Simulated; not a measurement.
**Puckered GeSe bilayer (AB) in a perpendicular field**

The cell holds 8 atoms: 4 Ge and 4 Se. Cell: a = 4.316 Å, b = 3.930 Å, c = 26.071 Å, α = 90.0°, β = 90.0°, γ = 90.0°. Regions: layer 1: puckered GeSe, 4 atoms (2 Ge and 2 Se); layer 2: puckered GeSe, 4 atoms (2 Ge and 2 Se). Vacuum lies along c.

```xyz
8
Lattice="4.3159 0.0000 0.0000 0.0000 3.9296 0.0000 0.0000 0.0000 26.0713" Properties=species:S:1:pos:R:3
Ge    0.1983    0.0000    9.0000
Se    1.9526    1.9648    9.0170
Se    4.1157    0.0000   11.5038
Ge    2.3651    1.9648   11.5435
Ge    0.2072    1.9648   14.5278
Se    1.9578    0.0000   14.5675
Se    4.1106    1.9648   17.0543
Ge    2.3562    0.0000   17.0713
```

| Quantity | Value |
| --- | --- |
| method | plane-wave DFT, PBE-D3(BJ), built-in PAW (and 1 further level or step) |
| program | unnamed code |
| settings of one run | cutoff 420 eV, 10×12×1 k-mesh, Fermi-Dirac occupations, smearing width 0.02585 eV, 2 layers, stack puckered GeSe bilayer (AB), PAW set soft 2 |
| cost | 12 runs, 26 min in all on 4 threads of Arm Neoverse V1, shared host (the runs of this entry) |
| notes | The program’s warnings: dispersion switch in reach and xc potential rough in thin density. Semilocal functionals give gaps that are too small, and excitons are not included. Spin-orbit coupling is left out. |
| gap without field | 1.15 eV |
| ionisation energy, upper face | 4.61 eV |
| electron affinity, upper face | 3.46 eV |
| equivalent conductor thickness, atoms held | 10.2 Å |

The induced dipole equals that of a perfect conductor 10.18 Å thick, while the outer atoms lie 8.07 Å apart; an out-of-plane ε follows only once a thickness t is chosen, by 1 − 1/ε = 10.18 Å / t. The gap goes from 1.15 eV to 1.03 eV at -0.4 V/Å.

[Logs are printed without paths, hosts, clocks, repeated set-up lines and the standing remarks that a program may print on its own settings, such as how far it seeks lower states.]

[Hosts, paths, dates, database ids (printed as entryN), source tags and the programs' standing remarks are cut or masked in the printed files.]

[Maps of the electrostatic potential energy from the program leave out the sawtooth potential of an applied field or a dipole correction, so their vacuum need not be flat; planar profiles and work functions include it.]
